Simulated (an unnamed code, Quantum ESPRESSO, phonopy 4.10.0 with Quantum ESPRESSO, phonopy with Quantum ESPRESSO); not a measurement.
# KAl3 (Pm-3m): converging finite-displacement phonons, part 2 of 2

Which setting is enough for the force constants of KAl3 (Pm-3m)?

Quantum ESPRESSO 7.5; DFT PBE, scalar-relativistic, plane waves, JTH PAW pseudopotentials (first level; the others are named where they enter).

So far, highest optical zone-centre mode (no LO-TO term) (cm⁻¹): step 5 (force constants by phonopy, cutoff 52 Ry) 245; step 7 (cutoff 16 Ry) 249.

The structure was built from a prototype and need not be the compound's stable phase.

### Step 9. Forces on displaced atoms, cutoff 24 Ry

Input file forces.py:

```python
import os
import numpy as np
from ase.io import read, write
from ase.calculators.espresso import Espresso, EspressoProfile
from glob import glob

def calculator(label):
    return Espresso(profile=EspressoProfile(command='mpirun -n 2 pw.x -nk 2', pseudo_dir=os.path.abspath('pseudo')), directory=label,
                    pseudopotentials={'K': 'K.upf', 'Al': 'Al.upf'}, kpts=(10, 10, 10),
                    input_data=dict(ecutwfc=24.0, ecutrho=120.0, occupations='smearing', smearing='fd', degauss=0.00735, conv_thr=1e-10,
                                    mixing_beta=0.7, electron_maxstep=200, tprnfor=True, tstress=False))

forces = []
for name in sorted(glob('POSCAR-*')):
    atoms = read(name, format='vasp')
    atoms.calc = calculator(name.replace('POSCAR', 'disp'))
    forces.append(atoms.get_forces())
    print(name, 'energy', round(atoms.get_potential_energy(), 6), 'eV  largest force', round(float(abs(forces[-1]).max()), 5), 'eV/A', flush=True)
np.save('forces.npy', np.array(forces))
```

Input file POSCAR:

```
K  Al
 1.0000000000000000
     4.5217289999999970    0.0000000000000000    0.0000000000000000
     0.0000000000000000    4.5217289999999970    0.0000000000000000
     0.0000000000000000    0.0000000000000000    4.5217289999999970
 K   Al 
   1   3
Direct
  0.0000000000000000  0.0000000000000000  0.0000000000000000
  0.0000000000000000  0.5000000000000000  0.5000000000000000
  0.5000000000000000  0.0000000000000000  0.5000000000000000
  0.5000000000000000  0.5000000000000000  0.0000000000000000
```

Input file displace.py:

```python
import phonopy
from phonopy.interface.calculator import read_crystal_structure, write_supercells_with_displacements

cell, info = read_crystal_structure('POSCAR', interface_mode='vasp')
ph = phonopy.Phonopy(cell, supercell_matrix=[1, 1, 1], primitive_matrix='P')
ph.generate_displacements(distance=0.02)
write_supercells_with_displacements('vasp', ph.supercell, ph.supercells_with_displacements)
ph.save('phonopy_disp.yaml')
print(len(ph.supercells_with_displacements), 'displaced supercells of', len(ph.supercell), 'atoms')
```

The run is started by

```console
$ python displace.py
$ python forces.py
```

What it wrote:

```text
POSCAR-001 energy -3148.030577 eV  largest force 0.10213 eV/A
POSCAR-002 energy -3148.031381 eV  largest force 0.03578 eV/A
```

The largest force components lie between 0.036 and 0.10 eV/Å.

### Step 10. From forces to phonons, cutoff 24 Ry

Input file phonons.py:

```python
import numpy as np
import phonopy

ph = phonopy.load('phonopy_disp.yaml', produce_fc=False, is_nac=False)
f = np.load('forces.npy')
ph.forces = f - f.mean(axis=1, keepdims=True)
ph.produce_force_constants()
ph.symmetrize_force_constants()
ph.run_qpoints([[0, 0, 0]])
print('THz', np.round(ph.qpoints.frequencies[0], 3))
ph.set_irreps([0, 0, 0], degeneracy_tolerance=0.05)
ph.show_irreps()
```

The run is started by

```console
$ python phonons.py
```

What it wrote:

```text
THz [-1.708 -1.708 -1.708 -0.     0.     0.     4.717  4.717  4.717  7.362
  7.362  7.362]

-------------------------------
  Irreducible representations
-------------------------------
q-point: [0. 0. 0.]
Point group: m-3m
Point group at q-point: m-3m

Original rotation matrices:

     1         2         3         4         5         6
 --------  --------  --------  --------  --------  --------
  1  0  0  -1  0  0   0 -1  0   0  1  0  -1  0  0   1  0  0
  0  1  0   0 -1  0   1  0  0  -1  0  0   0 -1  0   0  1  0
  0  0  1   0  0 -1   0  0  1   0  0 -1   0  0  1   0  0 -1

     7         8         9        10        11        12
 --------  --------  --------  --------  --------  --------
[...]
13        14        15        16        17        18
 --------  --------  --------  --------  --------  --------
[...]
37        38        39        40        41        42
[...]
43        44        45        46        47        48
[...]
Transformation matrix:

 1.000  0.000  0.000
 0.000  1.000  0.000
 0.000  0.000  1.000
[...]
C4^2       sgh       C2        sgd       C3        S6
[...]
C2        sgd       C3        S6        C4        S4
[...]
C3        S6        C2        sgd       C3        S6
[...]
C4        S4        C3        S6        C4        S4
[...]
C3        S6        C2        sgd       C3        S6
 --------  --------  --------  --------  --------  --------
[...]
C2        sgd       C3        S6        C4        S4
 --------  --------  --------  --------  --------  --------
[...]
0  0 -1   0  0  1   0  0 -1   0  0  1   0  0 -1   0  0  1
  0 -1  0   0  1  0  -1  0  0   1  0  0   0  1  0   0 -1  0

Character table:

  1 (  -1.708): T1u
    ( 3,   0.0) ( 3, 180.0) ( 1,   0.0) ( 1, 180.0) ( 1, 180.0) ( 1,   0.0)
    ( 1,   0.0) ( 1, 180.0) ( 1, 180.0) ( 1,   0.0) ( 1, 180.0) ( 1,   0.0)
    ( 1, 180.0) ( 1,   0.0) ( 1, 180.0) ( 1,   0.0) ( 0,   0.0) ( 0,   0.0)
[...]
4 (  -0.000): T1u
[...]
7 (   4.717): T2u
[...]
10 (   7.362): T1u
[...]
( 0,   0.0) ( 0,   0.0) ( 1, 180.0) ( 1,   0.0) ( 0,   0.0) ( 0,   0.0)
    ( 1, 180.0) ( 1,   0.0) ( 0,   0.0) ( 0,   0.0) ( 1,   0.0) ( 1, 180.0)
```

The highest optical mode goes from 245.1 cm⁻¹ in the first run to 245.6 cm⁻¹ in the same cell.

### Step 11. The two compared: Quantum ESPRESSO PBE JTH PAW 52 (own cell) and Quantum ESPRESSO PBE JTH PAW 24

Modes are paired by rank here, not by symmetry.

Numbers from this step:

```yaml
root_mean_square_difference: 0.64 cm⁻¹
largest_difference: 1.01 cm⁻¹
```

Mode numbers are those of the first run; the acoustic modes at Γ are left out. Frequencies side by side, by row:

| q (reciprocal lattice) | mode | Quantum ESPRESSO PBE JTH PAW 52 (own cell) (cm⁻¹) | Quantum ESPRESSO PBE JTH PAW 24 (cm⁻¹) |
| --- | --- | --- | --- |
| 0 0 0 | 1 | -55.95 | -56.96 |
| 0 0 0 | 2 | -55.95 | -56.96 |
| 0 0 0 | 3 | -55.95 | -56.96 |
| 0 0 0 | 7 | 157.2 | 157.3 |
| 0 0 0 | 8 | 157.2 | 157.3 |
| 0 0 0 | 9 | 157.2 | 157.3 |
| 0 0 0 | 10 | 245.1 | 245.6 |
| 0 0 0 | 11 | 245.1 | 245.6 |
| 0 0 0 | 12 | 245.1 | 245.6 |

The largest difference on the solved modes is 1.01 cm⁻¹, 0.41 % of the first level's highest frequency.

### Step 12. Forces on displaced atoms, cutoff 32 Ry

forces.py: that of step 9 with these lines changed.

```diff
@@ -9,3 +9,3 @@
                     pseudopotentials={'K': 'K.upf', 'Al': 'Al.upf'}, kpts=(10, 10, 10),
-                    input_data=dict(ecutwfc=24.0, ecutrho=120.0, occupations='smearing', smearing='fd', degauss=0.00735, conv_thr=1e-10,
+                    input_data=dict(ecutwfc=32.0, ecutrho=160.0, occupations='smearing', smearing='fd', degauss=0.00735, conv_thr=1e-10,
                                     mixing_beta=0.7, electron_maxstep=200, tprnfor=True, tstress=False))
```

POSCAR is that of step 9.

displace.py is that of step 9.

The run is started by

```console
$ python displace.py
$ python forces.py
```

What it wrote:

```text
POSCAR-001 energy -3148.065359 eV  largest force 0.1017 eV/A
POSCAR-002 energy -3148.066158 eV  largest force 0.03558 eV/A
```

The largest force components lie between 0.036 and 0.10 eV/Å.

### Step 13. From forces to phonons, cutoff 32 Ry

phonons.py is that of step 10.

The run is started by

```console
$ python phonons.py
```

What it wrote:

```text
THz [-1.66  -1.66  -1.66  -0.     0.     0.     4.713  4.713  4.713  7.345
  7.345  7.345]

-------------------------------
  Irreducible representations
-------------------------------
q-point: [0. 0. 0.]
Point group: m-3m
Point group at q-point: m-3m

Original rotation matrices:

     1         2         3         4         5         6
 --------  --------  --------  --------  --------  --------
  1  0  0  -1  0  0   0 -1  0   0  1  0  -1  0  0   1  0  0
  0  1  0   0 -1  0   1  0  0  -1  0  0   0 -1  0   0  1  0
  0  0  1   0  0 -1   0  0  1   0  0 -1   0  0  1   0  0 -1

     7         8         9        10        11        12
 --------  --------  --------  --------  --------  --------
[...]
13        14        15        16        17        18
 --------  --------  --------  --------  --------  --------
[...]
37        38        39        40        41        42
[...]
43        44        45        46        47        48
[...]
Transformation matrix:

 1.000  0.000  0.000
 0.000  1.000  0.000
 0.000  0.000  1.000
[...]
C4^2       sgh       C2        sgd       C3        S6
[...]
C2        sgd       C3        S6        C4        S4
[...]
C3        S6        C2        sgd       C3        S6
[...]
C4        S4        C3        S6        C4        S4
[...]
C3        S6        C2        sgd       C3        S6
 --------  --------  --------  --------  --------  --------
[...]
C2        sgd       C3        S6        C4        S4
 --------  --------  --------  --------  --------  --------
[...]
0  0 -1   0  0  1   0  0 -1   0  0  1   0  0 -1   0  0  1
  0 -1  0   0  1  0  -1  0  0   1  0  0   0  1  0   0 -1  0

Character table:

  1 (  -1.660): T1u
    ( 3,   0.0) ( 3, 180.0) ( 1,   0.0) ( 1, 180.0) ( 1, 180.0) ( 1,   0.0)
    ( 1,   0.0) ( 1, 180.0) ( 1, 180.0) ( 1,   0.0) ( 1, 180.0) ( 1,   0.0)
    ( 1, 180.0) ( 1,   0.0) ( 1, 180.0) ( 1,   0.0) ( 0,   0.0) ( 0,   0.0)
[...]
4 (   0.000): T1u
[...]
7 (   4.713): T2u
[...]
10 (   7.345): T1u
[...]
( 0,   0.0) ( 0,   0.0) ( 1, 180.0) ( 1,   0.0) ( 0,   0.0) ( 0,   0.0)
    ( 1, 180.0) ( 1,   0.0) ( 0,   0.0) ( 0,   0.0) ( 1,   0.0) ( 1, 180.0)
```

The highest optical mode goes from 245.1 cm⁻¹ in the first run to 245.0 cm⁻¹ in the same cell.

### Step 14. The two compared: Quantum ESPRESSO PBE JTH PAW 52 (own cell) and Quantum ESPRESSO PBE JTH PAW 32

Modes are paired by rank here, not by symmetry.

Worked out from the results:

```yaml
root_mean_square_difference: 0.35 cm⁻¹
largest_difference: 0.59 cm⁻¹
```

Mode numbers are those of the first run; the acoustic modes at Γ are left out. Frequencies side by side, by row:

| q (reciprocal lattice) | mode | Quantum ESPRESSO PBE JTH PAW 52 (own cell) (cm⁻¹) | Quantum ESPRESSO PBE JTH PAW 32 (cm⁻¹) |
| --- | --- | --- | --- |
| 0 0 0 | 1 | -55.95 | -55.36 |
| 0 0 0 | 2 | -55.95 | -55.36 |
| 0 0 0 | 3 | -55.95 | -55.36 |
| 0 0 0 | 7 | 157.2 | 157.2 |
| 0 0 0 | 8 | 157.2 | 157.2 |
| 0 0 0 | 9 | 157.2 | 157.2 |
| 0 0 0 | 10 | 245.1 | 245 |
| 0 0 0 | 11 | 245.1 | 245 |
| 0 0 0 | 12 | 245.1 | 245 |

The largest difference on the solved modes is 0.59 cm⁻¹, 0.24 % of the first level's highest frequency.

### Step 15. Displaced cells, cutoff 40 Ry

forces.py: that of step 12 with these lines changed.

```diff
@@ -9,3 +9,3 @@
                     pseudopotentials={'K': 'K.upf', 'Al': 'Al.upf'}, kpts=(10, 10, 10),
-                    input_data=dict(ecutwfc=32.0, ecutrho=160.0, occupations='smearing', smearing='fd', degauss=0.00735, conv_thr=1e-10,
+                    input_data=dict(ecutwfc=40.0, ecutrho=200.0, occupations='smearing', smearing='fd', degauss=0.00735, conv_thr=1e-10,
                                     mixing_beta=0.7, electron_maxstep=200, tprnfor=True, tstress=False))
```

POSCAR is that of step 12.

displace.py is that of step 12.

The run is started by

```console
$ python displace.py
$ python forces.py
```

What it wrote:

```text
POSCAR-001 energy -3148.070144 eV  largest force 0.10182 eV/A
POSCAR-002 energy -3148.070944 eV  largest force 0.03563 eV/A
```

The largest force components lie between 0.036 and 0.10 eV/Å.

### Step 16. Force constants by phonopy, cutoff 40 Ry

phonons.py is that of step 13.

The run is started by

```console
$ python phonons.py
```

What it wrote:

```text
THz [-1.681 -1.681 -1.681 -0.    -0.     0.     4.715  4.715  4.715  7.349
  7.349  7.349]

-------------------------------
  Irreducible representations
-------------------------------
q-point: [0. 0. 0.]
Point group: m-3m
Point group at q-point: m-3m

Original rotation matrices:

     1         2         3         4         5         6
 --------  --------  --------  --------  --------  --------
  1  0  0  -1  0  0   0 -1  0   0  1  0  -1  0  0   1  0  0
  0  1  0   0 -1  0   1  0  0  -1  0  0   0 -1  0   0  1  0
  0  0  1   0  0 -1   0  0  1   0  0 -1   0  0  1   0  0 -1

     7         8         9        10        11        12
 --------  --------  --------  --------  --------  --------
[...]
13        14        15        16        17        18
 --------  --------  --------  --------  --------  --------
[...]
37        38        39        40        41        42
[...]
43        44        45        46        47        48
[...]
Transformation matrix:

 1.000  0.000  0.000
 0.000  1.000  0.000
 0.000  0.000  1.000
[...]
C4^2       sgh       C2        sgd       C3        S6
[...]
C2        sgd       C3        S6        C4        S4
[...]
C3        S6        C2        sgd       C3        S6
[...]
C4        S4        C3        S6        C4        S4
[...]
C3        S6        C2        sgd       C3        S6
 --------  --------  --------  --------  --------  --------
[...]
C2        sgd       C3        S6        C4        S4
 --------  --------  --------  --------  --------  --------
[...]
0  0 -1   0  0  1   0  0 -1   0  0  1   0  0 -1   0  0  1
  0 -1  0   0  1  0  -1  0  0   1  0  0   0  1  0   0 -1  0

Character table:

  1 (  -1.681): T1u
    ( 3,   0.0) ( 3, 180.0) ( 1,   0.0) ( 1, 180.0) ( 1, 180.0) ( 1,   0.0)
    ( 1,   0.0) ( 1, 180.0) ( 1, 180.0) ( 1,   0.0) ( 1, 180.0) ( 1,   0.0)
    ( 1, 180.0) ( 1,   0.0) ( 1, 180.0) ( 1,   0.0) ( 0,   0.0) ( 0,   0.0)
[...]
4 (  -0.000): T1u
[...]
7 (   4.715): T2u
[...]
10 (   7.349): T1u
[...]
( 0,   0.0) ( 0,   0.0) ( 1, 180.0) ( 1,   0.0) ( 0,   0.0) ( 0,   0.0)
    ( 1, 180.0) ( 1,   0.0) ( 0,   0.0) ( 0,   0.0) ( 1,   0.0) ( 1, 180.0)
```

The highest optical mode goes from 245.1 cm⁻¹ in the first run to 245.1 cm⁻¹ in the same cell.

### Step 17. Side by side: Quantum ESPRESSO PBE JTH PAW 52 (own cell) and Quantum ESPRESSO PBE JTH PAW 40

Modes are paired by rank here, not by symmetry.

Numbers from this step:

```yaml
root_mean_square_difference: 0.08 cm⁻¹
largest_difference: 0.13 cm⁻¹
```

Mode numbers are those of the first run; the acoustic modes at Γ are left out. Frequencies side by side, by row:

| q (reciprocal lattice) | mode | Quantum ESPRESSO PBE JTH PAW 52 (own cell) (cm⁻¹) | Quantum ESPRESSO PBE JTH PAW 40 (cm⁻¹) |
| --- | --- | --- | --- |
| 0 0 0 | 1 | -55.95 | -56.08 |
| 0 0 0 | 2 | -55.95 | -56.08 |
| 0 0 0 | 3 | -55.95 | -56.08 |
| 0 0 0 | 7 | 157.2 | 157.3 |
| 0 0 0 | 8 | 157.2 | 157.3 |
| 0 0 0 | 9 | 157.2 | 157.3 |
| 0 0 0 | 10 | 245.1 | 245.1 |
| 0 0 0 | 11 | 245.1 | 245.1 |
| 0 0 0 | 12 | 245.1 | 245.1 |

The largest difference on the solved modes is 0.13 cm⁻¹, 0.053 % of the first level's highest frequency.

### Step 18. All levels side by side

Results are set side by side.

Optical modes at the zone centre, no LO-TO term. Levels:

| level | volume (Å³/atom) | highest (cm⁻¹) | median (cm⁻¹) | lowest optical (cm⁻¹) | imaginary modes |
| --- | --- | --- | --- | --- | --- |
| Quantum ESPRESSO PBE JTH PAW 52 (own cell) | 23.11 | 245.1 | 157.2 | -56 | 3 |
| Quantum ESPRESSO PBE JTH PAW 16 | 23.11 | 248.7 | 159.1 | -51.7 | 3 |
| Quantum ESPRESSO PBE JTH PAW 24 | 23.11 | 245.6 | 157.3 | -57 | 3 |
| Quantum ESPRESSO PBE JTH PAW 32 | 23.11 | 245 | 157.2 | -55.4 | 3 |
| Quantum ESPRESSO PBE JTH PAW 40 | 23.11 | 245.1 | 157.3 | -56.1 | 3 |

The highest mode spans 245.0 to 248.7 cm⁻¹ over the rows.

### Step 19. Results

```
space group after relaxation                                                : Pm-3m
highest and lowest optical mode, Quantum ESPRESSO PBE JTH PAW 52 (own cell) : 245 and -56 cm⁻¹
highest and lowest optical mode, Quantum ESPRESSO PBE JTH PAW 16            : 249 and -52 cm⁻¹
highest and lowest optical mode, Quantum ESPRESSO PBE JTH PAW 24            : 246 and -57 cm⁻¹
highest and lowest optical mode, Quantum ESPRESSO PBE JTH PAW 32            : 245 and -55 cm⁻¹
highest and lowest optical mode, Quantum ESPRESSO PBE JTH PAW 40            : 245 and -56 cm⁻¹
highest optical zone-centre mode (no LO-TO term) (first level)              : 245.1 cm⁻¹
```

What this shows: Of the settings tried, Quantum ESPRESSO PBE JTH PAW 24, Quantum ESPRESSO PBE JTH PAW 32 and Quantum ESPRESSO PBE JTH PAW 40 hold all modes within 2 cm⁻¹ of the first run, whose highest mode lies at 245 cm⁻¹. With Quantum ESPRESSO PBE the optical modes of KAl3 at the zone centre run from 56i to 245 cm⁻¹, so the structure is a saddle point at this level. Every level has imaginary modes at the zone centre, so this structure is a saddle point. Against the first run, Quantum ESPRESSO PBE JTH PAW 40 comes nearest (0.1 cm⁻¹ at most) and Quantum ESPRESSO PBE JTH PAW 16 is farthest (4.2 cm⁻¹). The first run is the reference of this series, not a converged limit; all members share its relaxed cell. These are harmonic frequencies at zero temperature: anharmonic shifts and linewidths and thermal expansion are left out. In a metal the frequencies hang on the k mesh and the smearing, most of all near Kohn anomalies. The structure is a hypothetical one, built on a prototype.

[Host names and launcher messages were left out of these logs when they were recorded.]

[Logs are printed without paths, hosts, clocks, repeated set-up lines and the standing remarks that a program may print on its own settings, such as how far it seeks lower states.]

[Hosts, paths, dates, database ids (printed as entryN), source tags and the programs' standing remarks are cut or masked in the printed files.]
